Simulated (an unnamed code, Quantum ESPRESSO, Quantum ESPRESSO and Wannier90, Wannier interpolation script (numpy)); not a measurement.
# 1 ML Ni on Rh(001), 1 substrate layers: intrinsic Hall effects

Wanted: a Wannier model of 1 ML Ni on Rh(001), 1 substrate layers with spin–orbit coupling, checked against the run, and its Hall response.

Program: Quantum ESPRESSO and Wannier90. Level of theory: PBE, plane waves, spinors with spin–orbit coupling; Wannier interpolation. Results are calculated unless marked as measured.

### 1. The structure

The cell holds 2 atoms: 1 Rh and 1 Ni. Cell: a = 2.684 Å, b = 2.684 Å, c = 15.751 Å, α = 90.0°, β = 90.0°, γ = 90.0°. pseudomorphic film on a typed substrate lattice, hard-sphere layer spacings, unrelaxed, 14 A of vacuum. Vacuum lies along c.

 

### 2. The state with spin–orbit coupling

Without spin–orbit coupling the anomalous Hall conductivity of a collinear magnet vanishes, so the run uses two-component states. It also sets the energy scale for the windows of the Wannier step. With the coupling on, the direction of the moments lowers the symmetry and decides which components may be finite.

Starting order: parallel moments, majority spin along (0.00, 0.00, 1.00).

scf.in reads:

```
&control
  calculation = 'scf', prefix = 'w', outdir = './tmp', pseudo_dir = './pseudo'
/
&system
  ibrav = 0, nat = 2, ntyp = 2
  ecutwfc = 83
  occupations = 'smearing', smearing = 'fd', degauss = 0.003675
  nbnd = 55
  noncolin = .true., lspinorb = .true.
  starting_magnetization(2) = 0.083, angle1(2) = 0.0000, angle2(2) = 0.0000
/
&electrons
  conv_thr = 1e-09, mixing_beta = 0.4, mixing_mode = 'plain', electron_maxstep = 100
/
CELL_PARAMETERS angstrom
 2.68396500 0.00000000 0.00000000
 0.00000000 2.68396500 0.00000000
 0.00000000 0.00000000 15.75065700
ATOMIC_SPECIES
 Rh 1.0 Rh.upf
 Ni 1.0 Ni.upf
ATOMIC_POSITIONS crystal
 Rh 0.00000000 0.00000000 0.44442600
 Ni 0.50000000 0.50000000 0.55557400
K_POINTS automatic
 8 8 1 0 0 0
```

Launch:

```bash
> OMP_NUM_THREADS=1 mpirun -n 2 pw.x -nk 2 -in scf.in > scf.out
```

The program printed:

```text
[excerpt: banner, timings and solver notes left out]
Program PWSCF v.7.5 starts
     bravais-lattice index     =            0
     lattice parameter (alat)  =       5.0720  a.u.
     unit-cell volume          =     765.6829 (a.u.)^3
     number of atoms/cell      =            2
     number of atomic types    =            2
     number of electrons       =        35.00
     number of Kohn-Sham states=           55
     kinetic-energy cutoff     =      83.0000  Ry
     charge density cutoff     =     332.0000  Ry
     scf convergence threshold =      1.0E-09
     mixing beta               =       0.4000
     number of iterations used =            8  plain     mixing
     Exchange-correlation= PBE
                           (   1   4   3   4   0   0   0)
     Noncollinear calculation with spin-orbit
     celldm(1)=   5.071959  celldm(2)=   0.000000  celldm(3)=   0.000000
     celldm(4)=   0.000000  celldm(5)=   0.000000  celldm(6)=   0.000000
     crystal axes: (cart. coord. in units of alat)
               a(1) = (   1.000000   0.000000   0.000000 )
               a(2) = (   0.000000   1.000000   0.000000 )
               a(3) = (   0.000000   0.000000   5.868429 )
     reciprocal axes: (cart. coord. in units 2 pi/alat)
               b(1) = (  1.000000  0.000000  0.000000 )
[... cut ...]
     estimated scf accuracy    <       0.00000010 Ry
     total magnetization       =     0.00    -0.00     1.74 Bohr mag/cell
     absolute magnetization    =     1.87 Bohr mag/cell
     iteration # 76     ecut=    83.00 Ry     beta= 0.40
     total energy              =    -569.94552415 Ry
     estimated scf accuracy    <       0.00000001 Ry
     total magnetization       =    -0.00     0.00     1.74 Bohr mag/cell
     absolute magnetization    =     1.87 Bohr mag/cell
     iteration # 77     ecut=    83.00 Ry     beta= 0.40
     total energy              =    -569.94550383 Ry
     estimated scf accuracy    <       0.00000003 Ry
     total magnetization       =    -0.00     0.00     1.74 Bohr mag/cell
     absolute magnetization    =     1.87 Bohr mag/cell
     iteration # 78     ecut=    83.00 Ry     beta= 0.40
     total energy              =    -569.94553090 Ry
     estimated scf accuracy    <       0.00000007 Ry
     total magnetization       =    -0.00    -0.00     1.74 Bohr mag/cell
     absolute magnetization    =     1.87 Bohr mag/cell
     iteration # 79     ecut=    83.00 Ry     beta= 0.40
     total energy              =    -569.94552910 Ry
     estimated scf accuracy    <       0.00000003 Ry
     total magnetization       =     0.00    -0.00     1.74 Bohr mag/cell
     absolute magnetization    =     1.87 Bohr mag/cell
     iteration # 80     ecut=    83.00 Ry     beta= 0.40
     iteration # 80     ecut=    83.00 Ry     beta= 0.40
```

Run time: 19 min. Hardware: 2 MPI ranks of Arm Neoverse V2, shared host.

The run was cut off at its time limit.

### 3. Results

```yaml
hall_conductivities: none obtained
```

What this shows: The self-consistent run was stopped at its time limit, so no Wannier model was built.

[Logs and program files are shortened in this print: banners, set-up blocks, solver, clock and traceback lines can be left out without a mark of their own.]

[Logs are printed without paths, hosts, clocks, repeated set-up lines and the standing remarks that a program may print on its own settings, such as how far it seeks lower states.]

[Hosts, paths, dates, database ids (printed as entryN), source tags and the programs' standing remarks are cut or masked in the printed files.]

[Where a cell is said to come from a database of computed structures, the database is the Materials Project.]

[Lattice constants of own cells that a recipe calls measured were typed without a cited source.]
